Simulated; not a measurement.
# Simulated STM of Pb(321), part 2 of 3

Aim: Tersoff-Hamann images and vacuum spectra of Pb(321).

Plane-wave DFT, PBE, built-in PAW (the session's first sound run).

So far, work function, upper face (eV): step 2 (relaxing the slab) 3.74.

## (3) Band densities for the images

This step: plane-wave DFT, PBE, built-in PAW; Tersoff-Hamann images.

In the Tersoff-Hamann model the current follows the density of the states between the Fermi level and the bias, at the tip's place. That density is a faint tail, so the mesh is dense, empty bands are added and converged tightly, and narrow windows give the spectrum.

input.yaml reads:

```yaml
crystal:
  lattice:
    - [6.06248711, 0.0, 0.0]
    - [-2.02082904, 7.5612499, 0.0]
    - [0.0, 0.0, 25.5991304585]
  atoms:
    - { symbol: Pb, position: [0.28571429, 0.35714286, 0.3320425283] }
    - { symbol: Pb, position: [0.71428571, 0.14285714, 0.3578821393] }
    - { symbol: Pb, position: [0.14285714, 0.92857143, 0.3837217504] }
    - { symbol: Pb, position: [0.57142857, 0.71428571, 0.4095613614] }
    - { symbol: Pb, position: [0.0013975848, 0.4930581584, 0.4303663148] }
    - { symbol: Pb, position: [0.428576956, 0.2772996694, 0.4581259069] }
    - { symbol: Pb, position: [0.8539756765, 0.0669772891, 0.487990139] }
    - { symbol: Pb, position: [0.2784561823, 0.8473723306, 0.5131521189] }
    - { symbol: Pb, position: [0.7059896502, 0.6331363869, 0.5388441765] }
    - { symbol: Pb, position: [0.1363610475, 0.4167376087, 0.5661119555] }
    - { symbol: Pb, position: [0.5652428483, 0.1967778835, 0.5935572677] }
    - { symbol: Pb, position: [-0.0088597243, -0.0182510159, 0.6175000643] }
    - { symbol: Pb, position: [0.4281259612, 0.7679808128, 0.6416667319] }
    - { symbol: Pb, position: [0.8596372879, 0.5701013586, 0.6617144163] }
kpoints:
  mp_grid: { grid: [10, 8, 1] }
hamiltonian:
  xc: pbe
scf:
  occupations: { method: fermi_dirac, width: 0.05 }
  convergence: { dr2_threshold: 1.0e-09 }
  n_extra_bands: 28
efield:
  axis: 3
  dipole_correction: true
  ramp_position: 0.97
  ramp_width: 0.06
output:
  band_densities:
    - { e_range: [-0.2, 0] }
    - { e_range: [-0.7, 0] }
    - { e_range: [-1.5, 0] }
    - { e_range: [0, 0.2] }
    - { e_range: [0, 0.7] }
    - { e_range: [0, 1.5] }
    - { e_range: [-2.0, -1.8] }
    - { e_range: [-1.8, -1.6] }
    - { e_range: [-1.6, -1.4] }
    - { e_range: [-1.4, -1.2] }
    - { e_range: [-1.2, -1.0] }
    - { e_range: [-1.0, -0.8] }
    - { e_range: [-0.8, -0.6] }
    - { e_range: [-0.6, -0.4] }
    - { e_range: [-0.4, -0.2] }
    - { e_range: [0.2, 0.4] }
    - { e_range: [0.4, 0.6] }
    - { e_range: [0.6, 0.8] }
    - { e_range: [0.8, 1.0] }
    - { e_range: [1.0, 1.2] }
    - { e_range: [1.2, 1.4] }
    - { e_range: [1.4, 1.6] }
    - { e_range: [1.6, 1.8] }
    - { e_range: [1.8, 2.0] }
  band_residual_tolerance: 0.0001
  dos: { projected: true, e_range: [-5, 4] }
  write_potential: true
  write_density: true
  volumetric_format: npy
```

On the command line:

```bash
dft run input.yaml --threads 4 --pin off --max-ram 6144MiB --backend cpu --events-out ev --progress --plain --runs-dir out
```

Numbers of over 12 decimals in the logs are rounded to 6 here.

Output:

```text
[...]
Crystal: 14 atoms, lattice volume = 1173.464 Å³
Basis set: ecut = 420 eV, 22917 PW (Γ)
Bands: 126, of which v1, the nominal top of the filled ones, is band 98 counted from 1 (97 counted from 0)
Symmetry: 1 space group operations
[...]
k-points: 42 of 80 (time reversal used)
[...]
SCF iter   1: F=—  HF=-166687.818553 eV  |F-HF|=—  |Δ(HF+E_count)|=         —  Δρ=8.87e-4  dr2=2.32e-2  ethr=1.77e-3  p=-0.007 e·Å  D=-1.11e-3 V/Å  ΔV_dip=0.03 eV  dr2_dipole=3.09e-4  V_vac-E_F(+/−)=3.66/3.64 eV  ⟨swp⟩=6.1  Hψ=20681  notcnv=0  defer=497
[...]
SCF iter   9: F=-166687.824210 eV  HF=-166687.824210 eV  |F-HF|=3.20e-10  |Δ(HF+E_count)|=  7.86e-10  Δρ=1.12e-7  dr2=2.06e-10  ethr=1.00e-12  p=-0.007 e·Å  D=-1.10e-3 V/Å  ΔV_dip=0.03 eV  dr2_dipole=1.93e-14  V_vac-E_F(+/−)=3.73/3.70 eV  ⟨swp⟩=17.4  Hψ=29002  notcnv=0
SCF 1 converged in 9 iterations: F = -166687.824210 eV  dr2 = 2.06e-10
[...]
WARN: The input density's exchange-correlation potential varies sharply where the density is thin. Do not read a vacuum level from v_tot or v_xc, or from such a field of the output density. On a cell that repeats whose density bears no net charge and no dipole along the vacuum's axis use v_es (v_loc + v_h of the components); under efield.dipole_correction with no amplitude use v_es + v_field, which holds any external [...]
SCF converged after 9 iterations
Free energy (F): -166687.824210 eV
[...]
Internal energy: -166687.758699 eV  (E = F + TS)
E sigma→0 (E₀):  -166687.791454 eV
Entropy (-TS):   -0.065511 eV (-4.679 meV/atom)
Fermi energy:    1.594733 eV
Dipole field:    D = -0.001098 V/Å  (p = -0.007124 e·Å, saw-weighted, corrected)
Work function:   Φ+ = 3.7328 eV   Φ− = 3.7046 eV
[...]
--- Band table (eV; the first three rows and the last of 42) ---
  k-point 0: bands = [... 94 lower, 0.6565, 0.8682, 0.9290, 1.4513, 1.6721, 1.8578, 2.2179, 2.5510, ... 24 higher]
  k-point 1: bands = [... 94 lower, 0.7504, 0.9206, 1.0672, 1.4566, 1.6773, 1.7957, 2.0710, 2.1858, ... 24 higher]
  k-point 2: bands = [... 94 lower, 0.4971, 0.8028, 0.9514, 1.2897, 1.4264, 1.7331, 1.9523, 2.2633, ... 24 higher]
  k-point 41: bands = [... 94 lower, 0.8644, 1.1580, 1.4425, 1.6800, 1.7310, 1.9756, 2.3110, 2.3613, ... 24 higher]
--- Band densities, each state counted as filled ---
  window                                       electrons  max residual (eV)  cut levels
  e_range: [-0.2, 0]                            1.725000             4.6e-6           0
  e_range: [-0.7, 0]                            5.850000             4.6e-6           0
  e_range: [-1.5, 0]                           12.225000             4.6e-6           0
  e_range: [0, 0.2]                             1.675000             2.7e-5           0
  e_range: [0, 0.7]                             5.575000             4.7e-5           0
  e_range: [0, 1.5]                            13.600000             4.7e-5           0
  e_range: [-2, -1.8]                           2.175000             1.7e-6           0
  e_range: [-1.8, -1.6]                         2.100000             1.7e-6           0
  e_range: [-1.6, -1.4]                         1.875000             1.6e-6           0
  e_range: [-1.4, -1.2]                         1.150000             1.8e-6           0
  e_range: [-1.2, -1]                           1.700000             1.7e-6           0
  e_range: [-1, -0.8]                           1.525000             1.7e-6           0
  e_range: [-0.8, -0.6]                         2.300000             1.4e-6           0
  e_range: [-0.6, -0.4]                         1.475000             2.5e-6           0
  e_range: [-0.4, -0.2]                         1.350000             2.5e-6           0
  e_range: [0.2, 0.4]                           1.475000             4.2e-5           0
  e_range: [0.4, 0.6]                           1.875000             4.7e-5           0
  e_range: [0.6, 0.8]                           1.650000             3.4e-5           0
  e_range: [0.8, 1]                             1.450000             3.5e-5           0
  e_range: [1, 1.2]                             2.025000             3.2e-5           0
  e_range: [1.2, 1.4]                           2.075000             3.4e-5           0
  e_range: [1.4, 1.6]                           2.500000             3.4e-5           0
  e_range: [1.6, 1.8]                           2.250000             3.5e-5           0
  e_range: [1.8, 2]                             2.175000             3.5e-5           0
```

It took 8.5 min on 4 threads of Arm Neoverse N1, shared host; peak memory 4.9 GiB.

In the SCF lines HF is the Harris–Foulkes energy and dr2 the Hartree energy of the density residual, in eV; the loop may stop once dr2 is under the threshold and the program's other checks hold. Hψ counts applications of the Hamiltonian.

Numbers from this step:

* energy at zero smearing: -166687.7915 eV
* work function, upper face: 3.733 eV
* work function, lower face: 3.705 eV
* dipole along the normal: -0.007124 e·Å
* decay constant at -0.2 V: 1.077 Å⁻¹
* decay constant at -0.7 V: 1.101 Å⁻¹
* decay constant at -1.5 V: 1.123 Å⁻¹
* decay constant at +0.2 V: 1.015 Å⁻¹
* decay constant at +0.7 V: 0.9837 Å⁻¹
* decay constant at +1.5 V: 0.9111 Å⁻¹
* step between the vacuum levels: 0.02812 eV

Tip height over the top atom over a1 and a2. Constant current at the density 2.016e-05 e/Å^3, sample bias +0.2 V.

Ten even steps from '_' (2.71 Å) to '@' (3.92 Å):
```
::--------==============------::::::......::::
----======++++++++++++++======----::::::::::--
====++++++++**********++++++++====----------==
++++************************++++++========++++
****######################******++++++++++****
######%%%%%%%%%%%%############************####
%%%%%%%%%%%%%%%%%%%%%%%%##################%%%%
@@@@@@%%%%%%%%%%%%%%%%%%%%%%%%%%%%%%%%%%%%%%%%
@@@@@@@@@@%%%%%%%%%%%%%%%%%%%%%%%%%%%%@@@@@@@@
@@@@@@@@@@%%%%%%%%%%%%%%%%%%%%%%%%@@@@@@@@@@@@
@@@@@@@@%%%%%%%%%%%%%%%%%%%%%%%%@@@@@@@@@@@@@@
@@@@@@@@%%%%%%##########%%%%%%@@@@@@@@@@@@@@@@
@@@@%%%%%%################%%%%%%@@@@@@@@@@@@@@
@@%%%%######**********######%%%%@@@@@@@@@@@@@@
%%%%####****++++++++++****####%%%%%%@@@@@@@@%%
####****++++========++++****####%%%%%%%%%%%%%%
****++++==----------====++****################
++++==----::::..::::--====++++****************
====--::....____....::----====++++++++++++++==
--::::....__________..::::----==============--
::......______________....::::------------::::
......__________________......::::::::::::....
......____________________....................
............................____________......
..............................____________....
....::::::::::::::::::::::........______......
::::::::------------------::::::..............
```
Columns: a1 from 0 to 0.978; rows upwards: a2 from 0 to 0.963.

Tip height over the top atom over a1 and a2. Constant current at the density 7.779e-05 e/Å^3, sample bias +0.7 V.

Ten even steps from '0' (2.77 Å) to '9' (3.96 Å):
```
23333333333333333222222
33334444444444443333333
44444455555555444444444
55555555556555555555555
66666666666666666555666
66666666666666666666666
77777777777777777777777
88777777777777778888888
88887777777777888889998
98887777777778889999999
99887776667778899999999
98877766666778899999999
98877666666778899999999
88776555556678899999999
87765544455677889999988
76654433345567788888887
65543222334566778888776
54332111233456677777665
43211001123345566666554
32100000112334455554443
21000000011233344443322
11000000011122233322211
10000000011112222221111
11111001111111111111111
11111111111111111111111
22222222222222222111111
22222222333333222222222
```
Columns: a1 from 0 to 0.978; rows upwards: a2 from 0 to 0.963.

Tip height over the top atom over a1 and a2. Constant current at the density 2.662e-04 e/Å^3, sample bias +1.5 V.

Values in Å, 12 rows by 16 columns, each cell a mean:
```
3.18 3.16 3.15 3.15 3.17 3.21 3.25 3.28 3.29 3.28 3.25 3.23 3.21 3.21 3.20 3.19
3.42 3.40 3.37 3.37 3.38 3.41 3.44 3.46 3.46 3.45 3.43 3.42 3.43 3.43 3.44 3.43
3.67 3.63 3.59 3.56 3.54 3.55 3.55 3.56 3.56 3.57 3.59 3.61 3.65 3.68 3.69 3.69
3.85 3.80 3.73 3.67 3.62 3.59 3.59 3.59 3.61 3.66 3.71 3.78 3.84 3.88 3.89 3.88
3.94 3.87 3.78 3.68 3.60 3.55 3.54 3.57 3.62 3.72 3.81 3.89 3.96 3.99 4.00 3.98
3.91 3.83 3.70 3.59 3.48 3.42 3.43 3.49 3.59 3.72 3.83 3.92 3.98 4.00 4.00 3.96
3.77 3.67 3.52 3.38 3.27 3.22 3.25 3.37 3.50 3.65 3.76 3.85 3.90 3.91 3.89 3.84
3.52 3.40 3.24 3.09 2.98 2.97 3.04 3.19 3.34 3.49 3.60 3.67 3.71 3.71 3.67 3.60
3.18 3.07 2.92 2.81 2.74 2.75 2.83 2.97 3.10 3.23 3.32 3.38 3.41 3.39 3.34 3.26
2.94 2.88 2.80 2.74 2.70 2.70 2.74 2.82 2.90 2.99 3.04 3.08 3.09 3.08 3.04 2.99
2.92 2.90 2.85 2.81 2.79 2.78 2.80 2.84 2.88 2.91 2.93 2.94 2.94 2.95 2.95 2.94
3.02 3.00 2.97 2.95 2.95 2.97 3.00 3.04 3.05 3.06 3.05 3.03 3.02 3.02 3.03 3.02
```
Columns: a1 from 0 to 0.978; rows upwards: a2 from 0 to 0.963.

Tip height over the top atom over a1 and a2. Constant current at the density 7.860e-05 e/Å^3, sample bias -1.5 V.

Ten even steps from '0' (2.62 Å) to '9' (3.97 Å):
```
44444444444444444444444
55555555555555555555555
66665555566666666666666
77666666666666666667777
77777666666667777777777
88877777777777777888888
88887777777777788888998
99888777777777888999999
99888777777777889999999
99887776667778889999999
99887766666778899999999
98877666666678899999999
88776655556677889999999
87765544455667888999988
77654433345567788888887
66543322334566777888777
55432211233456667777666
43321101123345566666554
32110000112334455555443
21100000011233344443332
11000000001122233332221
11000000001112222222111
11111000011111222221111
21111111111122222222222
22222222222222222222222
33332222233333333333333
43333333334444444444444
```
Columns: a1 from 0 to 0.978; rows upwards: a2 from 0 to 0.963.

Density over a1 and a2. Constant height 3.5 Å over the top atom, sample bias -0.2 V.

Ten even steps from '0' (0.28 × 1e-5 e/Å³) to '9' (4.95 × 1e-5 e/Å³):
```
00000000000000000000000
00000000111111110000000
00011111111111111100000
11111111122222111111111
22222222222222222122222
33332222222222222222333
44433333333333333334444
55544333333333334455566
76554433333333445567777
87654433333334456778888
87654333223334567889998
87654332222334567899998
76543222222334567899998
65432221122234567889887
54322111112234566777765
43221111111233455666554
32111000011223344454433
21110000001122233333322
11000000000111222222211
00000000000011111111110
00000000000000111111000
00000000000000000000000
00000000000000000000000
00000000000000000000000
00000000000000000000000
00000000000000000000000
00000000000000000000000
```
Columns: a1 from 0 to 0.978; rows upwards: a2 from 0 to 0.963.

Table of local density of states 4 A over the top atom by energy, zero at the Fermi level; values in e/(Å³ eV):

| energy (eV) | mean over the cell | over Pb (atom 14) |
| --- | --- | --- |
| -1.90 | 4.5e-6 | 1.5e-5 |
| -1.70 | 5.7e-6 | 1.8e-5 |
| -1.50 | 7.3e-6 | 2.2e-5 |
| -1.30 | 4.7e-6 | 1.3e-5 |
| -1.10 | 1.0e-5 | 2.6e-5 |
| -0.90 | 1.6e-5 | 3.7e-5 |
| -0.70 | 3.7e-5 | 1.1e-4 |
| -0.50 | 1.7e-5 | 5.0e-5 |
| -0.30 | 1.4e-5 | 3.8e-5 |
| -0.10 | 2.5e-5 | 7.5e-5 |
| 0.10 | 3.7e-5 | 8.4e-5 |
| 0.30 | 4.4e-5 | 1.1e-4 |
| 0.50 | 5.0e-5 | 1.2e-4 |
| 0.70 | 4.7e-5 | 1.2e-4 |
| 0.90 | 4.3e-5 | 1.2e-4 |
| 1.10 | 8.8e-5 | 2.4e-4 |
| 1.30 | 1.3e-4 | 3.4e-4 |
| 1.50 | 1.8e-4 | 4.6e-4 |
| 1.70 | 1.9e-4 | 4.0e-4 |
| 1.90 | 2.6e-4 | 5.1e-4 |

States from -1.5 to 0 eV. Table of planar mean of the window's density by height over the top atom:

| height over the top atom (Å) | planar mean of the window's density (e/Å³) |
| --- | --- |
| 1.50 | 0.00541 |
| 1.75 | 0.00334 |
| 2.00 | 0.00201 |
| 2.25 | 0.00119 |
| 2.50 | 7.0e-4 |
| 2.75 | 4.1e-4 |
| 3.00 | 2.4e-4 |
| 3.25 | 1.4e-4 |
| 3.50 | 7.9e-5 |
| 3.75 | 4.5e-5 |
| 4.00 | 2.6e-5 |
| 4.25 | 1.5e-5 |
| 4.50 | 8.3e-6 |
| 4.75 | 4.7e-6 |
| 5.00 | 2.7e-6 |
| 5.25 | 1.5e-6 |
| 5.50 | 8.5e-7 |
| 5.75 | 4.8e-7 |
| 6.00 | 2.7e-7 |
| 6.25 | 1.6e-7 |
| 6.50 | 8.8e-8 |
| 6.75 | 5.0e-8 |
| 7.00 | 2.8e-8 |

Projected DOS per atom over height of the atomic layer and energy from the Fermi level. Layers: Pb Pb Pb Pb Pb Pb Pb Pb Pb Pb Pb Pb Pb Pb from below.

Values in states/eV, 22 rows by 14 columns, each cell a mean:
```
0.53 0.67 0.70 0.63 0.71 0.76 0.74 0.75 0.82 0.65 0.64 0.68 0.63 0.61
0.59 0.68 0.58 0.69 0.71 0.71 0.68 0.63 0.73 0.66 0.69 0.55 0.63 0.65
0.84 0.83 0.82 0.77 0.83 0.84 0.75 0.70 0.80 0.80 0.84 0.76 0.80 0.83
0.86 0.74 0.75 0.68 0.67 0.83 0.73 0.71 0.83 0.64 0.71 0.75 0.73 0.81
0.98 0.90 0.75 0.77 0.73 0.81 0.76 0.79 0.80 0.71 0.80 0.76 0.91 0.90
0.93 0.85 0.79 0.60 0.63 0.61 0.65 0.68 0.57 0.69 0.62 0.79 0.84 0.74
1.07 0.79 0.85 0.69 0.71 0.60 0.72 0.76 0.59 0.76 0.73 0.85 0.85 0.98
0.81 0.65 0.62 0.66 0.57 0.50 0.47 0.46 0.50 0.59 0.68 0.60 0.64 0.70
0.93 0.61 0.65 0.60 0.46 0.39 0.40 0.40 0.40 0.48 0.62 0.63 0.61 0.80
0.89 0.69 0.65 0.57 0.48 0.37 0.46 0.45 0.36 0.47 0.57 0.63 0.68 0.79
0.67 0.59 0.56 0.46 0.41 0.39 0.40 0.41 0.38 0.42 0.49 0.56 0.58 0.65
1.07 0.79 0.70 0.66 0.59 0.54 0.48 0.50 0.53 0.56 0.67 0.71 0.77 0.99
0.65 0.65 0.48 0.45 0.53 0.46 0.42 0.43 0.45 0.51 0.46 0.47 0.61 0.62
0.64 0.69 0.66 0.63 0.62 0.62 0.61 0.59 0.63 0.64 0.65 0.65 0.69 0.67
0.65 0.74 0.83 0.85 0.85 0.90 0.91 0.90 0.88 0.85 0.84 0.79 0.72 0.67
0.49 0.67 0.72 0.79 0.83 0.86 0.83 0.83 0.88 0.82 0.77 0.75 0.69 0.54
0.26 0.32 0.40 0.45 0.45 0.51 0.52 0.51 0.51 0.46 0.43 0.41 0.35 0.30
0.16 0.19 0.24 0.30 0.31 0.33 0.37 0.38 0.33 0.32 0.27 0.24 0.21 0.19
0.02 0.04 0.06 0.08 0.09 0.11 0.11 0.12 0.11 0.10 0.08 0.06 0.04 0.03
0.00 0.00 0.00 0.00 0.00 0.00 0.00 0.00 0.00 0.00 0.00 0.00 0.00 0.00
0.00 0.00 0.00 0.00 0.00 0.00 0.00 0.00 0.00 0.00 0.00 0.00 0.00 0.00
0.00 0.00 0.00 0.00 0.00 0.00 0.00 0.00 0.00 0.00 0.00 0.00 0.00 0.00
```
Columns: height of the atomic layer (Å) from 8.5 to 16.9 (not evenly spaced); rows upwards: energy from the Fermi level (eV) from -4.97 to 3.92.

Band density in the cb plane at fractional x = 0.001, with atoms of Pb within 0.2 Å of it.

Values in units of 1e-3 Å⁻³, 11 rows by 16 columns, each cell a mean:
```
0.0 0.4 2.4 5.0 4.9 5.8 3.5 2.8 6.2 5.4 5.1 4.6 0.7 0.1 0.0 0.0
0.0 0.3 2.4 5.8 4.6 4.0 2.3 3.1 4.8 4.0 4.0 3.5 0.8 0.1 0.0 0.0
0.0 0.2 1.5 4.2 3.7 2.0 2.1 3.6 3.0 2.4 5.1 4.9 1.8 0.3 0.0 0.0
0.0 0.2 0.7 2.3 4.0 3.7 2.6 3.0 2.3 2.9 6.5 6.9 4.0 0.7 0.1 0.0
0.1 0.3 0.7 2.0 4.6 4.7 4.1 2.6 2.9 4.5 6.6 6.1 4.9 0.8 0.1 0.0
0.2 0.7 1.4 2.3 3.5 6.4 4.3 3.4 3.9 4.8 5.3 5.3 3.0 0.6 0.1 0.0
0.3 1.5 3.3 3.4 2.6 3.0 4.0 4.4 3.6 3.6 2.7 1.9 1.1 0.3 0.0 0.0
0.4 2.1 5.1 4.5 2.9 2.9 3.3 4.3 4.6 3.5 1.6 0.7 0.3 0.1 0.0 0.0
0.3 1.8 4.5 4.1 2.0 1.8 4.1 4.6 2.5 2.0 1.9 0.9 0.2 0.0 0.0 0.0
0.2 1.0 2.8 3.2 1.7 2.2 4.0 4.6 2.5 3.2 4.6 2.6 0.4 0.0 0.0 0.0
0.1 0.5 2.1 3.7 3.6 4.5 4.4 3.6 4.8 4.9 5.7 5.0 0.6 0.1 0.0 0.0
```
Columns run along c (16.0 Å, from fractional 0.23 to 0.86 of the cell), rows up along b (7.8 Å). Atoms in or near the plane, at fractional coordinates: Pb at (0.43, 0.49), Pb at (0.62, 0.98).

Band density in the cb plane at fractional x = 0.001, with atoms of Pb within 0.2 Å of it.

Ten steps, logarithmic in the rise over the least value, from '0' (0.00 × 1e-2 Å⁻³) to '9' (3.13 × 1e-2 Å⁻³), each cell a mean:
```
01123467888888888877778998999888754211000000
00123467888788887776778999787788754321000000
00123467898888877666778899888887754321100000
00123467899888776667777888888888765432100000
00112456788887766667777777888888876532100000
00112346778887766667777667788999887643210000
00012345677788877666777667789999998653210000
00112334567888888766776667889988998754210000
00112344567888889876677777899988998754210000
01123445567878988877677778899999998653210000
11234456667778987887778888899999887643210000
12345566777767888887788778888888776532100000
12356677788877778877788777887776654322100000
23456788888877778777788888877665543221000000
23456788888877777777788888776654432210000000
23456788888776666778878877776654432110000000
23456788888766567888877777777765432110000000
12356778887766567888887667788876542110000000
12345677777766677888887778888987643210000000
11234567777777778888887788888898753210000000
01234566778888888888778898899898754210000000
```
Columns run along c (16.0 Å, from fractional 0.23 to 0.86 of the cell), rows up along b (7.8 Å). Atoms in or near the plane, at fractional coordinates: Pb at (0.43, 0.49), Pb at (0.62, 0.98).

Band density in the cb plane at fractional x = 0.001, with atoms of Pb within 0.2 Å of it.

Ten steps, logarithmic in the rise over the least value, from '0' (0.000 Å⁻³) to '9' (0.060 Å⁻³), each cell a mean:
```
01123567888888888887778898899888754321000000
00123567888888887777778898788788754321000000
00123467898888877777778889888888765421100000
00123457899888876677777888889988765432100000
00112456788888776667777777888998876542100000
00012345678887776667777777889999987643210000
00012345667788887767777777889999998653210000
00012234567888898877777777889888998653210000
00112344567888889987777778899888998653210000
01123345677888889987777788899999987653210000
01234456678879998988888888899999887543100000
12345567788878888988888888898888775432100000
12345678888887788888888878888777654321100000
12456788888887788877889888887766543211000000
23456788998877777777788888877655432210000000
23456789988877667777778888777655432110000000
13456788888776667888877777777765432100000000
12356778888776678888887777888876542110000000
12345677888777778888887788999987643210000000
11235667788877788888888888888898653210000000
01234567788888888888888898899898754211000000
```
Columns run along c (16.0 Å, from fractional 0.23 to 0.86 of the cell), rows up along b (7.8 Å). Atoms in or near the plane, at fractional coordinates: Pb at (0.43, 0.49), Pb at (0.62, 0.98).

By hand: a state at energy E under a flat barrier decays with κ = 0.512 √(barrier in eV) Å⁻¹. For the window at +0.2 V the mean barrier is 3.73 − (+0.10) = 3.63 eV, so κ = 0.98 Å⁻¹ for states at the zone centre; the fit gives 1.02 Å⁻¹. It is larger, as for states with momentum along the surface, which decay faster.

Over the biases and setpoints the corrugation runs from 1.2 to 1.4 Å.

[end of part 2 of 3]

[Logs are printed without paths, hosts, clocks, repeated set-up lines and the standing remarks that a program may print on its own settings, such as how far it seeks lower states.]

[Hosts, paths, dates, database ids (printed as entryN), source tags and the programs' standing remarks are cut or masked in the printed files.]
